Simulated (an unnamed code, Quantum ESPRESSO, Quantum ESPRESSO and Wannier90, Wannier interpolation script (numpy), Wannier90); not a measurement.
## Spin Hall response of 1T WSeTe monolayer

How well does 1T WSeTe monolayer turn a charge current into a spin current?

Calculated with Quantum ESPRESSO and Wannier90; PBE, plane waves, spinors with spin–orbit coupling; Wannier interpolation.

## (1) Starting point

The cell holds 3 atoms: 1 W, 1 Se and 1 Te. Cell: a = 3.993 Å, b = 3.993 Å, c = 16.350 Å, α = 90.0°, β = 90.0°, γ = 120.0°. own sheet built from covalent radii, 13 A of vacuum; start for a relaxation. Vacuum lies along c.

 

## (2) Coarse relaxation

The built sheet is only a guess, so atoms and in-plane cell are relaxed first, cheaply: no spin–orbit coupling and a coarse mesh. The height of the cell is held.

input.yaml reads:

```yaml
crystal:
  lattice:
    - [3.99252, 0.0, 0.0]
    - [-1.99626, 3.457624, 0.0]
    - [0.0, 0.0, 16.35]
  atoms:
    - { symbol: W, position: [0.0, 0.0, 0.50612414] }
    - { symbol: Se, position: [0.33333333, 0.66666667, 0.59936531] }
    - { symbol: Te, position: [0.66666667, 0.33333333, 0.39451055] }
kpoints:
  mp_grid: { grid: [5, 5, 1] }
scf:
  occupations: { method: fermi_dirac, width: 0.05 }
  max_iter: 100
  lower_state_search: "off"
hamiltonian:
  xc: pbe
  pseudopotentials: { kind: paw, paw: { folder: soft_1 } }
relax:
  adjacent_minimum: "off"
  f_tol: 0.05
  max_steps: 40
  cell: { fix: [c, alpha, beta] }
```

Started as:

```sh
$ dft run input.yaml --threads 4 --pin off --max-ram 10240MiB --backend cpu --events-out ev --progress --plain --runs-dir out
```

Numbers of over 12 decimals in the logs are rounded to 6 here.

What it wrote:

```text
Engine: dft, x86_64-unknown-linux-gnu
Pseudopotentials: kind: paw
Pseudopotential: W, paw, valence charge 14, recommended cutoff 420 eV (normal), soft_1/W.paw
Pseudopotential: Se, paw, valence charge 16, recommended cutoff 420 eV (normal), soft_1/Se.paw
Pseudopotential: Te, paw, valence charge 16, recommended cutoff 420 eV (normal), soft_1/Te.paw
Functional definition: PBE
[...]
F+E_penalty+E_count = -22835.34498830 eV   max|allowed force component| = 1.886e-2 eV/Å   (the final SCF, on the basis selected at the relaxed cell)
  cell:  # Å, volume = 163.9907 Å³
    - [3.403184, -4.361963467258202e-17, 0]
    - [-1.701592, 2.947244, 0]
    - [0, 0, 16.35]
  atoms:
    - { symbol: W, position: [2.5337320058082954e-19, 0, 0.506960] }
    - { symbol: Se, position: [0.333333, 0.666667, 0.605947] }
    - { symbol: Te, position: [0.666667, 0.333333, 0.387093] }
[key lines of the parts left out:]
SCF converged after 8 iterations
Free energy (F): -22835.344988 eV
Fermi energy:    2.913965 eV
P = ⅓ Tr σ = -0.0466 GPa (-0.466 kbar)
```

Run time: 8.6 s. Hardware: 4 threads of Intel Xeon Platinum 8375C at 2.90GHz (Ice Lake), shared host; peak memory 0.6 GiB; 24 s of CPU time.

The steps of the relaxation:

| step | energy less that of the first step (eV) | largest force component (eV/Å) | pressure (GPa) | volume (Å³) |
| --- | --- | --- | --- | --- |
| 1 | 0.0000 | 1.7431 | -5.48 | 225.71 |
| 2 | -0.6761 | 0.4991 | -1.48 | 212.10 |
| 3 | -1.0586 | 0.5578 | -0.82 | 191.36 |
| 4 | -1.3321 | 0.1615 | -0.89 | 171.72 |
| 5 | -1.3354 | 0.0613 | 1.00 | 157.23 |
| 6 | -1.3622 | 0.0404 | -0.05 | 164.98 |
| 7 | -1.3629 | 0.0199 | -0.04 | 163.99 |
| 8* | -1.3605 | 0.0189 | -0.05 | 163.99 |

Relaxation steps marked * repeat the geometry before them on a plane-wave basis chosen anew for their cell, so energy and pressure can jump there.

The run keeps the 6 symmetry operations that it works with, so distortions that break them were not tested.

| cell as run | before | after | change |
| --- | --- | --- | --- |
| a (Å) | 3.993 | 3.403 | -14.8 % |
| b (Å) | 3.993 | 3.403 | -14.8 % |

The atoms that moved most (Å, along periodic axes as changes of fractional coordinates times the final cell, across vacuum about the mean position):

| atom | dx | dy | dz | length |
| --- | --- | --- | --- | --- |
| Te3 | 0.000 | 0.000 | -0.121 | 0.121 |
| Se2 | 0.000 | 0.000 | 0.108 | 0.108 |
| W1 | 0.000 | 0.000 | 0.014 | 0.014 |

Final coordinates:

```xyz
3
Lattice="3.4032 0.0000 0.0000 -1.7016 2.9472 0.0000 0.0000 0.0000 16.3500" Properties=species:S:1:pos:R:3
W     0.0000    0.0000    8.2888
Se    0.0000    1.9648    9.9072
Te    1.7016    0.9824    6.3290
```

## (3) Relaxation

A finer mesh and a tighter force limit finish the relaxation; a new start also renews the basis for the changed cell.

input.yaml, the sections that differ from step 2:

```yaml
crystal:
  lattice:
    - [3.4031840358, 0.0, 0.0]
    - [-1.7015920179, 2.9472438287, 0.0]
    - [0.0, 0.0, 16.35]
  atoms:
    - { symbol: W, position: [0.0, 0.0, 0.5069600722] }
    - { symbol: Se, position: [0.3333333333, 0.6666666667, 0.6059472356] }
    - { symbol: Te, position: [0.6666666667, 0.3333333333, 0.3870926922] }
kpoints:
  mp_grid: { grid: [8, 8, 1] }
relax:
  adjacent_minimum: "off"
  f_tol: 0.01
  max_steps: 60
  cell: { fix: [c, alpha, beta] }
# scf, hamiltonian: as in step 2
```

What it wrote:

```text
[...]
Crystal: 3 atoms, lattice volume = 163.991 Å³
Basis set: ecut = 420 eV, 3211 PW (Γ), exchange–correlation on 48×48×240 points (8 copies of the dense FFT grid, shifted against one another)
Bands: 28, of which v1, the nominal top of the filled ones, is band 23 counted from 1 (22 counted from 0)
Symmetry: 6 space group operations
[...]
k-points: 10 of 64 (time reversal used)
[...]
-0.000000       0.000000      -0.011395
  P = ⅓ Tr σ = -0.0090 GPa (-0.090 kbar)
--- Relaxed structure (3 steps of the walk, 3 accepted, 1 SCFs on fresh bases) ---
[...]
cell:  # Å, volume = 163.1739 Å³
    - [3.394698, 0.0, 0]
    - [-1.697349, 2.939894, 0]
    - [0, 0, 16.35]
  atoms:
    - { symbol: W, position: [-1.1555289792427203e-19, 0, 0.506635] }
    - { symbol: Se, position: [0.333333, 0.666667, 0.606614] }
    - { symbol: Te, position: [0.666667, 0.333333, 0.386751] }
[key lines of the parts left out:]
SCF converged after 5 iterations
Free energy (F): -22835.310196 eV
Fermi energy:    3.063158 eV
```

Elapsed: 3.9 s, on 4 threads; peak memory 0.54 GiB.

Relaxation path:

| step | energy less that of the first step (eV) | largest force component (eV/Å) | pressure (GPa) | volume (Å³) |
| --- | --- | --- | --- | --- |
| 1 | 0.0000 | 0.1650 | 0.03 | 163.99 |
| 2 | -0.0007 | 0.1361 | -0.04 | 162.85 |
| 3 | -0.0013 | 0.0034 | -0.01 | 163.17 |
| 4* | -0.0012 | 0.0034 | -0.01 | 163.17 |

Relaxation steps marked * repeat the geometry before them on a plane-wave basis chosen anew for their cell, so energy and pressure can jump there.

Forces are held to the 6 operations that the run works with; a distortion that breaks them can't arise in this run.

| cell as run | before | after | change |
| --- | --- | --- | --- |
| a (Å) | 3.403 | 3.395 | -0.2 % |
| b (Å) | 3.403 | 3.395 | -0.2 % |

The atoms that moved most (Å, along periodic axes as changes of fractional coordinates times the final cell, across vacuum about the mean position):

| atom | dx | dy | dz | length |
| --- | --- | --- | --- | --- |
| Se2 | 0.000 | 0.000 | 0.011 | 0.011 |
| Te3 | 0.000 | 0.000 | -0.006 | 0.006 |
| W1 | 0.000 | 0.000 | -0.005 | 0.005 |

Final coordinates:

```xyz
3
Lattice="3.3947 0.0000 0.0000 -1.6973 2.9399 0.0000 0.0000 0.0000 16.3500" Properties=species:S:1:pos:R:3
W     0.0000    0.0000    8.2835
Se    0.0000    1.9599    9.9181
Te    1.6973    0.9800    6.3234
```

The relaxations use PAW potentials, the runs below norm-conserving ones.

## (4) The state with spin–orbit coupling

A spin Hall current needs spin–orbit coupling here, so the states are spinors from the start. The run fixes the density and the energy scale for the windows of the Wannier step.

scf.in reads:

```
&control
  calculation = 'scf', prefix = 'w', outdir = './tmp', pseudo_dir = './pseudo'
/
&system
  ibrav = 0, nat = 3, ntyp = 3
  ecutwfc = 73
  occupations = 'smearing', smearing = 'fd', degauss = 0.003675
  nbnd = 59
  noncolin = .true., lspinorb = .true.
/
&electrons
  conv_thr = 1e-09, mixing_beta = 0.4, mixing_mode = 'plain', electron_maxstep = 100
/
CELL_PARAMETERS angstrom
 3.39469761 0.00000000 -0.00000000
 -1.69734880 2.93989437 -0.00000000
 -0.00000000 -0.00000000 16.35000000
ATOMIC_SPECIES
 W 1.0 W.upf
 Se 1.0 Se.upf
 Te 1.0 Te.upf
ATOMIC_POSITIONS crystal
 W -0.00000000 0.00000000 0.50663511
 Se 0.33333333 0.66666667 0.60661385
 Te 0.66666667 0.33333333 0.38675103
K_POINTS automatic
 7 7 1 0 0 0
```

Started as:

```sh
$ OMP_NUM_THREADS=1 mpirun -n 4 pw.x -nk 4 -in scf.in > scf.out
```

What it wrote:

```text
[excerpt: banner, timings and solver notes left out]
Program PWSCF v.7.5 starts
     bravais-lattice index     =            0
     lattice parameter (alat)  =       6.4150  a.u.
     unit-cell volume          =    1101.1518 (a.u.)^3
     number of atoms/cell      =            3
     number of atomic types    =            3
     number of electrons       =        46.00
     number of Kohn-Sham states=           59
     kinetic-energy cutoff     =      73.0000  Ry
     charge density cutoff     =     292.0000  Ry
     scf convergence threshold =      1.0E-09
     mixing beta               =       0.4000
     number of iterations used =            8  plain     mixing
     Exchange-correlation= PBE
                           (   1   4   3   4   0   0   0)
     Non magnetic calculation with spin-orbit
     celldm(1)=   6.415049  celldm(2)=   0.000000  celldm(3)=   0.000000
     celldm(4)=   0.000000  celldm(5)=   0.000000  celldm(6)=   0.000000
     crystal axes: (cart. coord. in units of alat)
               a(1) = (   1.000000   0.000000  -0.000000 )
               a(2) = (  -0.500000   0.866025  -0.000000 )
               a(3) = (  -0.000000  -0.000000   4.816335 )
     reciprocal axes: (cart. coord. in units 2 pi/alat)
               b(1) = (  1.000000  0.577350  0.000000 )
               b(2) = (  0.000000  1.154701  0.000000 )
               b(3) = (  0.000000  0.000000  0.207627 )
     PseudoPot. # 1 for W  read from file:
     ./pseudo/W.upf
     Pseudo is Norm-conserving + core correction, Zval = 14.0
     Generated using ONCVPSP code by D. R. Hamann
     PseudoPot. # 2 for Se read from file:
     ./pseudo/Se.upf
     Pseudo is Norm-conserving + core correction, Zval = 16.0
     Generated using ONCVPSP code by D. R. Hamann
     PseudoPot. # 3 for Te read from file:
     ./pseudo/Te.upf
     Pseudo is Norm-conserving + core correction, Zval = 16.0
     Generated using ONCVPSP code by D. R. Hamann
     atomic species   valence    mass     pseudopotential
     W                14.00     1.00000     W ( 1.00)
     Se               16.00     1.00000     Se( 1.00)
     Te               16.00     1.00000     Te( 1.00)
      6 Sym. Ops. (no inversion) found
   Cartesian axes
     site n.     atom                  positions (alat units)
         1        W      tau(   1) = (  -0.0000000   0.0000000   2.4401243  )
[... cut ...]
    -2.4962  -2.4725  -1.9734  -1.8950  -1.1032  -1.0544  -0.5942  -0.5082
     0.1762   0.2396   0.6380   0.7136   2.6122   2.7516   3.5878   3.7808
     4.8301   4.9265   5.3720   5.4966   6.6557   6.8087   8.1130   8.1614
     8.8493   8.8675   9.4144
          k = 0.1429 0.5774 0.0000 ( 11626 PWs)   bands (ev):
   -71.1597 -71.1597 -45.4992 -45.4990 -45.4697 -45.4696 -44.6112 -44.6106
   -44.5908 -44.5889 -44.5720 -44.5717 -42.5972 -42.5947 -34.9960 -34.9915
   -34.9621 -34.9616 -33.5421 -33.5361 -33.5270 -33.5143 -33.4972 -33.4875
   -32.9018 -32.8933 -32.7790 -32.7748  -9.9954  -9.9488  -7.9466  -7.9145
    -3.4716  -3.4616  -2.1863  -2.1312  -1.0063  -0.9696  -0.6241  -0.5047
    -0.0411   0.0923   0.4533   0.4860   2.5475   2.5808   4.3032   4.4777
     4.6918   4.9167   5.7262   5.8206   6.2374   6.3249   8.1329   8.1547
     8.3279   8.4078  10.1083
          k = 0.2857 0.4949 0.0000 ( 11577 PWs)   bands (ev):
   -71.1594 -71.1594 -45.4989 -45.4986 -45.4696 -45.4694 -44.6109 -44.6100
   -44.5912 -44.5885 -44.5719 -44.5714 -42.5990 -42.5952 -34.9963 -34.9899
   -34.9627 -34.9617 -33.5418 -33.5335 -33.5304 -33.5106 -33.5016 -33.4865
   -32.8982 -32.8848 -32.7917 -32.7849  -9.9377  -9.8671  -7.8702  -7.8198
    -2.7717  -2.7331  -2.1125  -2.0339  -1.5091  -1.4438  -0.8311  -0.7856
    -0.4450  -0.4284  -0.0527  -0.0227   3.1826   3.2356   3.5308   3.6563
     4.6048   4.7362   5.5324   5.7276   6.7948   6.8776   7.5038   7.5845
     9.4170   9.4769   9.8021
     the Fermi energy is     3.3583 ev
!    total energy              =    -604.06015725 Ry
     estimated scf accuracy    <          4.3E-10 Ry
     smearing contrib. (-TS)   =      -0.00040217 Ry
     internal energy E=F+TS    =    -604.05975508 Ry
     The total energy is F=E-TS. E is the sum of the following terms:
     one-electron contribution =   -1928.84972254 Ry
     hartree contribution      =     964.16528420 Ry
     xc contribution           =    -130.89461862 Ry
     ewald contribution        =     491.51930189 Ry
     convergence has been achieved in  11 iterations
     XML data file, charge density, pseudopotentials, collected wavefunctions
     Called by init_run:
     Called by electrons:
     Called by c_bands:
     Called by *egterg:
     Called by h_psi:
     General routines
     Parallel routines
=------------------------------------------------------------------------------=
   JOB DONE.
=------------------------------------------------------------------------------=
=------------------------------------------------------------------------------=
   JOB DONE.
=------------------------------------------------------------------------------=
```

Read from the output:

| Quantity | Value |
| --- | --- |
| Fermi energy | 3.358 eV |

The run, held to time reversal, converged; its Fermi energy lies at 3.36 eV on this program's zero.

## (5) States along a path

A path that lies mostly off the mesh serves as the test of the interpolation.

bands.in reads:

```
&control
  calculation = 'bands', prefix = 'w', outdir = './tmp', pseudo_dir = './pseudo', verbosity = 'low'
/
&system
  ibrav = 0, nat = 3, ntyp = 3
  ecutwfc = 73
  occupations = 'smearing', smearing = 'fd', degauss = 0.003675
  nbnd = 59
  noncolin = .true., lspinorb = .true.
/
&electrons
  conv_thr = 1e-09, mixing_beta = 0.4, mixing_mode = 'plain', electron_maxstep = 100, diago_full_acc = .true.
/
CELL_PARAMETERS angstrom
 3.39469761 0.00000000 -0.00000000
 -1.69734880 2.93989437 -0.00000000
 -0.00000000 -0.00000000 16.35000000
ATOMIC_SPECIES
 W 1.0 W.upf
 Se 1.0 Se.upf
 Te 1.0 Te.upf
ATOMIC_POSITIONS crystal
 W -0.00000000 0.00000000 0.50663511
 Se 0.33333333 0.66666667 0.60661385
 Te 0.66666667 0.33333333 0.38675103
K_POINTS crystal_b
4
 0.00000000 0.00000000 0.00000000 10
 0.50000000 0.00000000 -0.00000000 10
 0.33333333 0.33333333 -0.00000000 10
 0.00000000 0.00000000 0.00000000 10
```

Started as:

```sh
$ OMP_NUM_THREADS=1 mpirun -n 4 pw.x -nk 4 -in bands.in > bands.out
```

What it wrote:

```text
[excerpt: banner, timings and solver notes left out]
[banner, memory and clock lines left out]
     bravais-lattice index     =            0
     lattice parameter (alat)  =       6.4150  a.u.
     unit-cell volume          =    1101.1518 (a.u.)^3
     number of atoms/cell      =            3
     number of atomic types    =            3
     number of electrons       =        46.00
     number of Kohn-Sham states=           59
     kinetic-energy cutoff     =      73.0000  Ry
     charge density cutoff     =     292.0000  Ry
     Exchange-correlation= PBE
[...]
-44.5882 -44.5882 -44.5723 -44.5723 -42.5659 -42.5659 -35.0035 -35.0035
   -34.9580 -34.9580 -33.5516 -33.5516 -33.5156 -33.5156 -33.4962 -33.4962
   -32.7949 -32.7949 -32.7452 -32.7452 -11.4823 -11.4823 -10.0798 -10.0798
    -3.3084  -3.3084  -0.1096  -0.1096   0.1726   0.1726   0.2361   0.2361
     2.1665   2.1665   2.7378   2.7378   2.8034   2.8034   3.9447   3.9447
     4.5150   4.5150   6.4450   6.4450   6.7485   6.7485   7.2450   7.2450
     7.3250   7.3250   7.9262
     XML data file, pseudopotentials, collected wavefunctions
```

## (6) Non-self-consistent run

This interface needs every point of a uniform mesh, without symmetry, and many empty states for the outer window.

nscf.in reads:

```
&control
  calculation = 'nscf', prefix = 'w', outdir = './tmp', pseudo_dir = './pseudo', verbosity = 'low'
/
&system
  ibrav = 0, nat = 3, ntyp = 3
  ecutwfc = 73
  occupations = 'smearing', smearing = 'fd', degauss = 0.003675
  nbnd = 122
  noncolin = .true., lspinorb = .true.
  nosym = .true., noinv = .true.
/
&electrons
  conv_thr = 1e-09, mixing_beta = 0.4, mixing_mode = 'plain', electron_maxstep = 100, diago_full_acc = .true.
/
CELL_PARAMETERS angstrom
 3.39469761 0.00000000 -0.00000000
 -1.69734880 2.93989437 -0.00000000
 -0.00000000 -0.00000000 16.35000000
ATOMIC_SPECIES
 W 1.0 W.upf
 Se 1.0 Se.upf
 Te 1.0 Te.upf
ATOMIC_POSITIONS crystal
 W -0.00000000 0.00000000 0.50663511
 Se 0.33333333 0.66666667 0.60661385
 Te 0.66666667 0.33333333 0.38675103
K_POINTS crystal
25
 0.0000000000 0.0000000000 0.0000000000 0.04000000
 0.0000000000 0.2000000000 0.0000000000 0.04000000
 0.0000000000 0.4000000000 0.0000000000 0.04000000
 ... (the rest of the uniform mesh)
```

Started as:

```sh
$ OMP_NUM_THREADS=1 mpirun -n 4 pw.x -nk 4 -in nscf.in > nscf.out
```

What it wrote:

```text
[excerpt: banner, timings and solver notes left out]
[banner, memory and clock lines left out]
     bravais-lattice index     =            0
     lattice parameter (alat)  =       6.4150  a.u.
     unit-cell volume          =    1101.1518 (a.u.)^3
     number of atoms/cell      =            3
     number of atomic types    =            3
     number of electrons       =        46.00
     number of Kohn-Sham states=          122
     kinetic-energy cutoff     =      73.0000  Ry
     charge density cutoff     =     292.0000  Ry
[...]
17.1597  17.1664  17.3454  17.3763  17.6945  17.7146  18.1022  18.1062
    19.1063  19.1104  19.5649  19.5962  19.8223  19.8500  20.3329  20.3753
    20.6397  20.6760  20.8720  20.9115  21.2801  21.3293  21.6203  21.6262
    22.5963  22.6523  22.8458  22.8596  23.0714  23.1086  23.4515  23.5235
    24.0598  24.1471
     the Fermi energy is     3.1092 ev
     (compare with:     3.3583 eV, computed in scf)
     XML data file, pseudopotentials, collected wavefunctions
```

## (7) The interface to Wannier90

Overlaps between neighbouring points give spreads and the position operator; the spin matrices serve the spin current.

pw2wan.in reads:

```
&inputpp
  outdir = './tmp', prefix = 'w', seedname = 'w'
  write_mmn = .true., write_amn = .true., write_spn = .true., spn_formatted = .true.
/
```

Started as:

```sh
$ OMP_NUM_THREADS=1 mpirun -n 4 pw2wannier90.x -in pw2wan.in > pw2wannier90.out
```

What it wrote:

```text
[excerpt: banner, timings and solver notes left out]
[banner, memory and clock lines left out]
     Reading nscf_save data
     ./tmp/w.save/
     IMPORTANT: XC functional enforced from input :
     Exchange-correlation= PBE
                           (   1   4   3   4   0   0   0)
     Any further DFT definition will be discarded
     Please, verify this is what you really want
     Reading collected, re-writing distributed wavefunctions
      Spin CASE ( non-collinear )
  Wannier mode is: standalone
  -----------------
  *** Reading nnkp
  -----------------
[...]
-0.000000    0.000000    2.440100  2  1  1    1.000000
[... cut ...]
  *** Compute  A projections
  Number of local k points =       25
  AMN calculated
  ---------------
  *** Compute  M
  ---------------
  Number of local k points =       25
  MMN calculated
  ------------------
  *** Compute  Spin
  ------------------
  Number of local k points =       25
  SPIN calculated
  *** Orbital terms are not computed
  *** SHC terms are not computed
  ----------------
  *** Write bands
  ----------------
  *** Plot info is not printed
  *** Parity info is not printed
  ------------
  *** Stop pp
  ------------
     Internal routines:
     Internal routines:
```

(Part 1 of 3 ends here.)

[Logs and program files are shortened in this print: banners, set-up blocks, solver, clock and traceback lines can be left out without a mark of their own.]

[Logs are printed without paths, hosts, clocks, repeated set-up lines and the standing remarks that a program may print on its own settings, such as how far it seeks lower states.]

[Hosts, paths, dates, database ids (printed as entryN), source tags and the programs' standing remarks are cut or masked in the printed files.]

[Where a cell is said to come from a database of computed structures, the database is the Materials Project.]

[Lattice constants of own cells that a recipe calls measured were typed without a cited source.]
